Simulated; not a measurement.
**A GaAs/AlAs heterostructure: alignment and tunnelling**

Is the second crystal in GaAs/AlAs a barrier for electrons, for holes, or both? The lead is GaAs zinc blende(001) and the layer set into it AlAs zinc blende(001), on a common net of side 4.052 Å (-0.3 % and +0.0 % against typed lattice constants near PBE's). Layer spacings come from each crystal relaxed along the normal on that net, and the joins take bond lengths estimated from both crystals. The first steps treat the bulk crystals alone. PBEsol has lattice constants of its own, so the true strain differs. A measured valence offset exists (0.57 eV, GaAs higher) and is compared at the end.

Program: an electronic-structure code. Level of theory: PBEsol DFT, plane waves, PAW files, in the first sound run; inputs show where later runs differ. Results are calculated unless marked as measured.

### 1. Set-up

Symmetry: I-4m2, No. 119, tetragonal system. Conventional cell: a = 4.052 Å, b = 4.052 Å, c = 5.764 Å, α = 90.00°, β = 90.00°, γ = 90.00°. Nearest to Ga lie 4 As at 2.49 Å. As has 4 Ga at 2.49 Å nearest. Farther neighbours are not listed.

### 2. Relaxing along the normal, strain -0.0034, crystal GaAs zinc blende(001)

The crystal is held to the common net and relaxed along the normal.

Contents of input.yaml:

```yaml
crystal:
  lattice:
    - [4.052, 0.0, 0.0]
    - [0.0, 4.052, 0.0]
    - [0.0, 0.0, 5.7637246517]
  atoms:
    - { symbol: Ga, position: [0.0, 0.0, 0.0] }
    - { symbol: As, position: [0.5, 0.0, 0.25] }
    - { symbol: Ga, position: [0.5, 0.5, 0.5] }
    - { symbol: As, position: [0.0, 0.5, 0.75] }
kpoints:
  mp_grid: { grid: [6, 6, 4] }
scf:
  occupations: { method: fixed }
  max_iter: 120
hamiltonian:
  xc: pbesol
output: {}
relax:
  f_tol: 0.01
  max_steps: 40
  cell: { fix: [a, b, angles] }
```

The run is started by

```
$ dft run input.yaml --threads 4 --pin off --max-ram 16384MiB --backend cpu --events-out ev --progress --plain --runs-dir out
```

Numbers of over 12 decimals in the logs are rounded to 6 here.

The log of the run:

```text
Engine: dft, aarch64-unknown-linux-gnu
Pseudopotentials: kind: paw
Pseudopotential: Ga, paw, valence charge 13, recommended cutoff 420 eV (normal), Ga.paw
Pseudopotential: As, paw, valence charge 15, recommended cutoff 420 eV (normal), As.paw
Functional definition: PBEsol
  exchange = pbesol_x
  correlation = pbesol_c
Crystal: 4 atoms, lattice volume = 94.633 Å³
Basis set: ecut = 420 eV, 1875 PW (Γ), exchange–correlation on 60×60×80 points (8 copies of the dense FFT grid, shifted against one another)
Bands: 34, of which v1, the nominal top of the filled ones, is band 28 counted from 1 (27 counted from 0)
Symmetry: 16 space group operations
Space group: I-4m2 (ITA 119), of the structure as read, at distance tolerance 4.6e-5 Å
k-points: 30 of 144 (time reversal used)
Non-local potential: Ga, projectors of the file, l = 0: 2, l = 1: 2, l = 2: 3, l = 3: 1
Non-local potential: As, projectors of the file, l = 0: 2, l = 1: 2, l = 2: 3, l = 3: 1
PAW form: soft (Blöchl's): semilocal exchange-correlation on the pseudo side does not see the compensation charge
PAW frozen core: Ga, regenerated for the run's functional, and the local potential with it (the file was generated under x = pbe(κ = 0.804, μ = 0.219515), c = pbe(β = 0.066725))
PAW frozen core: As, regenerated for the run's functional, and the local potential with it (the file was generated under x = pbe(κ = 0.804, μ = 0.219515), c = pbe(β = 0.066725))
PAW one-centre angular grid: Ga, 590 points (default); XC on 64 Gauss nodes
PAW one-centre angular grid: As, 590 points (default); XC on 64 Gauss nodes
Initial density: superposition of atomic densities (neutral atoms: chi_scale 0, normalization atom), corrected by the library's trained network
Initial wavefunctions: pseudopotential atomic-orbital guess
Functional: x = pbesol(κ = 0.804, μ = 0.123457), c = pbesol(β = 0.046)
SCF iter   1: F=—  HF=-17113.670502 eV  |F-HF|=—  |Δ(HF+E_count)|=         —  Δρ=3.20e-3  dr2=1.63e-2  ethr=1.77e-3  ⟨swp⟩=4.6  Hψ=3333  notcnv=0  defer=104
preconditioner: auto → Resta (q_TF=auto, 2.500 Å⁻¹)  ε∞=3.5  [insulator: Δε(μ)=0.080 eV  Ē_g=14.400 eV  n_scr=28 (ndim 8)  ℏωp=22.9 eV  f_vac=0.101  ε∞_Penn≈3.5]
SCF iter   2: F=—  HF=-17113.664061 eV  |F-HF|=—  |Δ(HF+E_count)|=   6.44e-3  Δρ=1.65e-3  dr2=4.23e-3  ethr=2.92e-5  ⟨swp⟩=2.9  Hψ=2110  notcnv=0  defer=120
SCF iter   3: F=—  HF=-17113.663580 eV  |F-HF|=—  |Δ(HF+E_count)|=   4.82e-4  Δρ=5.59e-4  dr2=5.00e-4  ethr=7.55e-6  ⟨swp⟩=3.0  Hψ=1565  notcnv=0  defer=120
SCF iter   4: F=—  HF=-17113.663645 eV  |F-HF|=—  |Δ(HF+E_count)|=   6.58e-5  Δρ=2.50e-4  dr2=9.39e-5  ethr=8.94e-7  ⟨swp⟩=2.0  Hψ=1575  notcnv=0  defer=90
automatic band count: iteration 4 solves 33 bands in place of 34: the levels show a gap, and the empty bands left out lie too high to hold charge; the band table lists the bands solved (type scf.n_extra_bands for more)
SCF iter   5: F=—  HF=-17113.663633 eV  |F-HF|=—  |Δ(HF+E_count)|=   1.25e-5  Δρ=1.26e-4  dr2=1.39e-5  ethr=1.68e-7  ⟨swp⟩=2.0  Hψ=1505  notcnv=0  defer=28
SCF iter   6: F=—  HF=-17113.663650 eV  |F-HF|=—  |Δ(HF+E_count)|=   1.70e-5  Δρ=2.45e-5  dr2=4.76e-7  ethr=2.47e-8  ⟨swp⟩=2.0  Hψ=1505  notcnv=0  defer=52
SCF iter   7: F=-17113.663651 eV  HF=-17113.663651 eV  |F-HF|=1.42e-8  |Δ(HF+E_count)|=   1.14e-6  Δρ=6.02e-6  dr2=2.47e-8  ethr=1.79e-10  ⟨swp⟩=4.2  Hψ=3630  notcnv=0
SCF 1 converged in 7 iterations: F = -17113.663651 eV  dr2 = 2.47e-8
  greatest PAW one-centre occupation: 0.999 electrons in one spin orbital (limit 2), on the As atom at site 3 (counted from 0), in its partial waves of l = 2
relax step   1: F+E_penalty+E_count = -17113.66365105 eV  Δ(F+E_penalty+E_count) = +0.000e0 eV  max|allowed force component| = 6.830e-17 eV/Å  Δτ_max = 0.0000 Å  P = -2.748 GPa  Ω = 94.633 Å³  fix = [a, b, alpha, beta, gamma]  reactions: a -2.555, b -2.555 GPa  (7 SCF iters, dr2 threshold 1.00e-7 eV, accepted)
Crystal: 4 atoms, lattice volume = 91.830 Å³
Basis set: ecut = 420 eV, 1835 PW (Γ), exchange–correlation on 60×60×80 points (8 copies of the dense FFT grid, shifted against one another)
Initial density: handed on by an earlier stage of this run
Initial wavefunctions: those handed on with the density
iter 1 solved again at ethr=3.92e-6 eV; its pass at ethr=3.10e-3 eV (dr2=2.20e-3 eV) is discarded
SCF iter   1: F=—  HF=-17113.693248 eV  |F-HF|=—  |Δ(HF+E_count)|=         —  Δρ=1.59e-3  dr2=2.20e-3  ethr=3.92e-6  ⟨swp⟩=1.5  Hψ=4931  notcnv=0  defer=55
automatic band count: iteration 1 solves 32 bands in place of 34: the levels show a gap, and the empty bands left out lie too high to hold charge; the band table lists the bands solved (type scf.n_extra_bands for more)
preconditioner: auto → Resta (q_TF=auto, 2.512 Å⁻¹)  ε∞=3.9  [insulator: Δε(μ)=0.235 eV  Ē_g=13.733 eV  n_scr=28 (ndim 8)  ℏωp=23.2 eV  f_vac=0.071  ε∞_Penn≈3.9]
SCF iter   2: F=—  HF=-17113.693118 eV  |F-HF|=—  |Δ(HF+E_count)|=   1.31e-4  Δρ=9.66e-4  dr2=8.85e-4  ethr=3.92e-6  ⟨swp⟩=1.0  Hψ=960  notcnv=0  defer=44
SCF iter   3: F=—  HF=-17113.693098 eV  |F-HF|=—  |Δ(HF+E_count)|=   2.01e-5  Δρ=1.33e-4  dr2=1.86e-5  ethr=1.58e-6  ⟨swp⟩=2.0  Hψ=1263  notcnv=0  defer=60
SCF iter   4: F=—  HF=-17113.693086 eV  |F-HF|=—  |Δ(HF+E_count)|=   1.16e-5  Δρ=8.65e-5  dr2=5.36e-6  ethr=3.32e-8  ⟨swp⟩=2.0  Hψ=1800  notcnv=0
SCF iter   5: F=—  HF=-17113.693094 eV  |F-HF|=—  |Δ(HF+E_count)|=   7.30e-6  Δρ=3.18e-5  dr2=9.39e-7  ethr=9.57e-9  ⟨swp⟩=2.0  Hψ=1497  notcnv=0
SCF iter   6: F=-17113.693093 eV  HF=-17113.693093 eV  |F-HF|=6.54e-8  |Δ(HF+E_count)|=   1.80e-7  Δρ=9.31e-6  dr2=1.13e-7  ethr=7.14e-10  ⟨swp⟩=5.0  Hψ=4084  notcnv=0
SCF 2 converged in 6 iterations: F = -17113.693093 eV  dr2 = 1.13e-7
relax step   2: F+E_penalty+E_count = -17113.69309341 eV  Δ(F+E_penalty+E_count) = -2.944e-2 eV  max|allowed force component| = 3.816e-17 eV/Å  Δτ_max = 0.0000 Å  P = -0.925 GPa  Ω = 91.830 Å³  energy of the carried Pulay correction = +5.076e-4 eV  fix = [a, b, alpha, beta, gamma]  reactions: a -1.319, b -1.319 GPa  (6 SCF iters, dr2 threshold 4.00e-7 eV, accepted)
Crystal: 4 atoms, lattice volume = 91.700 Å³
iter 1 solved again at ethr=1.12e-8 eV; its pass at ethr=3.10e-3 eV (dr2=6.30e-6 eV) is discarded
SCF iter   1: F=—  HF=-17113.693177 eV  |F-HF|=—  |Δ(HF+E_count)|=         —  Δρ=7.59e-5  dr2=5.54e-6  ethr=1.12e-8  ⟨swp⟩=3.0  Hψ=4579  notcnv=0  defer=17
automatic band count: iteration 1 solves 32 bands in place of 34: the levels show a gap, and the empty bands left out lie too high to hold charge; the band table lists the bands solved (type scf.n_extra_bands for more)
preconditioner: auto → Resta (q_TF=auto, 2.513 Å⁻¹)  ε∞=3.9  [insulator: Δε(μ)=0.236 eV  Ē_g=13.731 eV  n_scr=28 (ndim 8)  ℏωp=23.3 eV  f_vac=0.075  ε∞_Penn≈3.9]
SCF iter   2: F=—  HF=-17113.693171 eV  |F-HF|=—  |Δ(HF+E_count)|=   5.78e-6  Δρ=4.64e-5  dr2=2.24e-6  ethr=9.90e-9  ⟨swp⟩=1.0  Hψ=960  notcnv=0  defer=17
SCF iter   3: F=—  HF=-17113.693171 eV  |F-HF|=—  |Δ(HF+E_count)|=   2.08e-7  Δρ=7.86e-6  dr2=8.53e-8  ethr=4.01e-9  ⟨swp⟩=2.4  Hψ=1723  notcnv=0  defer=17
SCF iter   4: F=-17113.693171 eV  HF=-17113.693171 eV  |F-HF|=2.12e-8  |Δ(HF+E_count)|=   4.44e-8  Δρ=4.81e-6  dr2=1.91e-8  ethr=8.54e-11  ⟨swp⟩=4.8  Hψ=3755  notcnv=0
SCF 3 converged in 4 iterations: F = -17113.693171 eV  dr2 = 1.91e-8
relax step   3: F+E_penalty+E_count = -17113.69317123 eV  Δ(F+E_penalty+E_count) = -7.782e-5 eV  max|allowed force component| = 3.036e-17 eV/Å  Δτ_max = 0.0000 Å  P = -0.834 GPa  Ω = 91.700 Å³  energy of the carried Pulay correction = +5.314e-4 eV  fix = [a, b, alpha, beta, gamma]  reactions: a -1.254, b -1.254 GPa  (4 SCF iters, dr2 threshold 4.78e-8 eV, accepted)
Initial wavefunctions: pseudopotential atomic-orbital guess (no wavefunctions were taken with the density)
iter 1 solved again at ethr=1.74e-7 eV; its pass at ethr=3.10e-3 eV (dr2=9.77e-5 eV) is discarded
SCF iter   1: F=—  HF=-17113.692673 eV  |F-HF|=—  |Δ(HF+E_count)|=         —  Δρ=3.27e-5  dr2=2.88e-7  ethr=1.74e-7  ⟨swp⟩=2.0  Hψ=5490  notcnv=0  defer=120
preconditioner: auto → Resta (q_TF=auto, 2.513 Å⁻¹)  ε∞=3.6  [insulator: Δε(μ)=0.236 eV  Ē_g=14.549 eV  n_scr=28 (ndim 8)  ℏωp=23.3 eV  f_vac=0.076  ε∞_Penn≈3.6]
SCF iter   2: F=—  HF=-17113.692668 eV  |F-HF|=—  |Δ(HF+E_count)|=   4.87e-6  Δρ=2.82e-5  dr2=3.06e-7  ethr=5.15e-10  ⟨swp⟩=2.0  Hψ=1781  notcnv=0  defer=61
SCF iter   3: F=—  HF=-17113.692668 eV  |F-HF|=—  |Δ(HF+E_count)|=   3.92e-8  Δρ=6.36e-6  dr2=1.46e-8  ethr=5.15e-10  ⟨swp⟩=2.0  Hψ=1389  notcnv=0  defer=61
SCF iter   4: F=—  HF=-17113.692668 eV  |F-HF|=—  |Δ(HF+E_count)|=   1.89e-8  Δρ=1.45e-6  dr2=1.52e-9  ethr=2.62e-11  ⟨swp⟩=2.0  Hψ=1504  notcnv=0  defer=61
SCF iter   5: F=—  HF=-17113.692668 eV  |F-HF|=—  |Δ(HF+E_count)|=  1.86e-10  Δρ=6.60e-7  dr2=2.94e-10  ethr=2.72e-12  ⟨swp⟩=2.0  Hψ=1804  notcnv=0  defer=61
SCF iter   6: F=-17113.692668 eV  HF=-17113.692668 eV  |F-HF|=2.18e-11  |Δ(HF+E_count)|=  6.77e-10  Δρ=1.55e-7  dr2=2.54e-11  ethr=1.00e-12  ⟨swp⟩=3.0  Hψ=4196  notcnv=0
SCF 4 converged in 6 iterations: F = -17113.692668 eV  dr2 = 2.54e-11
relax step   4: F+E_penalty+E_count = -17113.69266848 eV  Δ(F+E_penalty+E_count) = +5.028e-4 eV  max|allowed force component| = 3.610e-17 eV/Å  Δτ_max = 0.0000 Å  P = -0.835 GPa  Ω = 91.700 Å³  fix = [a, b, alpha, beta, gamma]  reactions: a -1.254, b -1.254 GPa  stress off target by 3.88e-3 GPa on what of the cell is left free  SCF on the basis re-selected at this cell (its energy is not comparable with the rows above)  (6 SCF iters)
basis re-selected at this cell: Δ(F+E_penalty+E_count) = +5.028e-4 eV, ΔP = -0.001 GPa vs the last step (what re-selecting the basis moved, of the pressure what is left beyond the Pulay correction that the steps carried, after the strain that the cell walked since its last selection, with what the two solves' SCF thresholds leave and, on support functions, any second-order correction that the steps lacked; it is no m [...]
SCF converged after 6 iterations
Free energy (F): -17113.692668 eV
Harris-Foulkes:  -17113.692668 eV  (|F-HF|=2.18e-11)
Internal energy: -17113.692668 eV  (E = F + TS)
E sigma→0 (E₀):  -17113.692668 eV
Fermi energy:    7.945395 eV
--- Per-component energies (eV) ---
  E_band       = -641.881669
  E_kinetic    = 438.051198
  E_local      = -7879.650224  (includes V_loc(G=0)·N_el)
  E_nonlocal   = -484.518466
  E_hartree    = 3960.013802
  E_xc         = -294.048678
  E_vxc        = -274.294413  (∫ρ·V_xc dr)
  E_paw        = -7485.663406  (= ΣΔE_a)
  E_vpaw       = -361.496837  (= ΣTr[D̂ρ^β])
  E_aug_tail   = -0.000238  (compensation charges beyond the density's cutoff)
  E_ewald      = -5371.535470
  E_core_change = 3.658813  (= ΣΔE_core)
  E_smearing   = -0.000000  (= −TS)
  E_closure    = 0.000000  (closes the sum)
  Σ components = -17113.692668   (vs F -17113.692668, Δ=0.00e0)
--- Forces (eV/Å), atoms counted from 1 ---
  atom   1  Ga    -0.00000000    -0.00000000     0.00000000
  atom   2  As     0.00000000     0.00000000     0.00000000
  atom   3  Ga    -0.00000000    -0.00000000     0.00000000
  atom   4  As     0.00000000     0.00000000     0.00000000
  max |Σ_I F_I| component: 1.17e-16 eV/Å
--- Stress (GPa, compression-positive) ---
       -1.254073       0.000000       0.000000
        0.000000      -1.254073       0.000000
        0.000000       0.000000       0.003882
  P = ⅓ Tr σ = -0.8348 GPa (-8.348 kbar)
--- Relaxed structure (3 steps of the walk, 3 accepted, 1 SCFs on fresh bases) ---
  F+E_penalty+E_count = -17113.69266848 eV   max|allowed force component| = 3.610e-17 eV/Å   (the final SCF, on the basis selected at the relaxed cell)
  cell:  # Å, volume = 91.7002 Å³
    - [4.052, 0, 0]
    - [0, 4.052, 0]
    - [0, 0, 5.585105]
  atoms:
    - { symbol: Ga, position: [0, 0, 0] }
    - { symbol: As, position: [0.5, 0, 0.25] }
    - { symbol: Ga, position: [0.5, 0.5, 0.5] }
    - { symbol: As, position: [0, 0.5, 0.750000] }
```

It took 8.6 s on 4 threads of Arm Neoverse V1, shared host; peak memory 0.4 GiB; 31 s of CPU time.

Relaxation path:

```
step  energy less that of the first step (eV)  largest force component (eV/Å)  pressure (GPa)  volume (Å³)
   1                                   0.0000                          0.0000           -2.75        94.63
   2                                  -0.0294                          0.0000           -0.93        91.83
   3                                  -0.0295                          0.0000           -0.83        91.70
  4*                                  -0.0290                          0.0000           -0.83        91.70
```

Relaxation steps marked * repeat the geometry before them on a plane-wave basis chosen anew for their cell, so energy and pressure can jump there.

The run keeps the 16 symmetry operations that it works with, so distortions that break them were not tested.

```
conventional cell, symmetrised  before  after  change
                         a (Å)   4.052  4.052  +0.0 %
                         b (Å)   4.052  4.052  +0.0 %
                         c (Å)   5.764  5.585  -3.1 %
              volume (Å³/atom)   23.66  22.93  -3.1 %
```

The relaxed structure:

```xyz
4
Lattice="4.0520 0.0000 0.0000 0.0000 4.0520 0.0000 0.0000 0.0000 5.5851" Properties=species:S:1:pos:R:3 pbc="T T T"
Ga    0.0000    0.0000    0.0000
As    2.0260    0.0000    1.3963
Ga    2.0260    2.0260    2.7926
As    0.0000    2.0260    4.1888
```

Numbers from this step:

```yaml
free_energy: -17113.6927 eV
fermi_energy: 7.945 eV
pressure: -0.8348 GPa
```

The cell shrank by 3.1 % in volume.

### 3. Band edges, strain -0.0034, crystal GaAs zinc blende(001)

The band edges of this cell are searched, off the mesh as well.

input.yaml, as its differences from that of step 2:

```diff
@@ -4,3 +4,3 @@
     - [0.0, 4.052, 0.0]
-    - [0.0, 0.0, 5.7637246517]
+    - [0.0, 0.0, 5.585105447]
   atoms:
@@ -12,2 +12,3 @@
   mp_grid: { grid: [6, 6, 4] }
+  band_path: { path: [VBM, CBM], npoints: 24 }
 scf:
@@ -17,6 +18,7 @@
   xc: pbesol
-output: {}
-relax:
-  f_tol: 0.01
-  max_steps: 40
-  cell: { fix: [a, b, angles] }
+output:
+  eigenvalues: true
+checkpoint:
+  write: GaAs.run
+  compress: false
+  write_wavefunctions: false
```

The log of the run:

```text
[...]
Crystal: 4 atoms, lattice volume = 91.700 Å³
Basis set: ecut = 420 eV, 1835 PW (Γ)
Bands: 34, of which v1, the nominal top of the filled ones, is band 28 counted from 1 (27 counted from 0)
Symmetry: 16 space group operations
[...]
k-points: 30 of 144 (time reversal used)
[...]
SCF iter   1: F=—  HF=-17113.699465 eV  |F-HF|=—  |Δ(HF+E_count)|=         —  Δρ=3.21e-3  dr2=1.54e-2  ethr=1.77e-3  ⟨swp⟩=4.6  Hψ=3355  notcnv=0  defer=98
[...]
SCF iter   7: F=-17113.692670 eV  HF=-17113.692670 eV  |F-HF|=1.07e-8  |Δ(HF+E_count)|=   9.06e-7  Δρ=5.89e-6  dr2=2.25e-8  ethr=1.79e-10  ⟨swp⟩=8.7  Hψ=4087  notcnv=0
SCF 1 converged in 7 iterations: F = -17113.692670 eV  dr2 = 2.25e-8
[...]
NSCF: frozen V_eff on 40 k-points
[...]
SCF converged after 7 iterations
Free energy (F): -17113.692670 eV
[...]
Internal energy: -17113.692670 eV  (E = F + TS)
E sigma→0 (E₀):  -17113.692670 eV
Fermi energy:    7.945379 eV
[...]
--- Band table (eV; the first three rows and the last of 30) ---
  k-point 0: bands = [... 24 lower, 5.1023, 7.8071, 7.8071, 7.9454, 8.1810, 9.1362, 9.2840, 11.5073, ... 2 higher]
  k-point 1: bands = [... 24 lower, 5.3629, 5.8751, 7.1473, 7.1473, 9.0968, 10.0002, 10.0905, 10.8368, ... 2 higher]
  k-point 2: bands = [... 24 lower, 6.1041, 6.1041, 6.1041, 6.1041, 9.6300, 9.6300, 11.0407, 11.0407, ... 2 higher]
  k-point 29: bands = [... 24 lower, 4.3568, 4.3568, 4.5414, 4.5414, 12.5632, 12.5632, 12.6328, 12.6328, ... 2 higher]
```

The job ended after 11 s (4 threads; peak memory 0.38 GiB; 39 s of CPU time).

The column dr2 measures how far the density is from self-consistency, as an energy; F and HF (Harris–Foulkes) agree once it is small.

This step gave:

```
gap on the k-mesh   : 0.2356 eV
gap on path         : 0.2356 eV, by band count; negative where bands overlap
edge places on path : 0, 0 1/A along the path
```

Levels at VBM (eV): -6.76, -2.84, -2.84, -0.14, -0.14, 0.00, 0.24, 1.19, 1.34, 3.56, 3.63, 3.63.

The searched edges give 0.236 eV, as on the mesh.

(Continued in part 2 of 5.)

[Logs are printed without paths, hosts, clocks, repeated set-up lines and the standing remarks that a program may print on its own settings, such as how far it seeks lower states.]

[Hosts, paths, dates, database ids (printed as entryN), source tags and the programs' standing remarks are cut or masked in the printed files.]
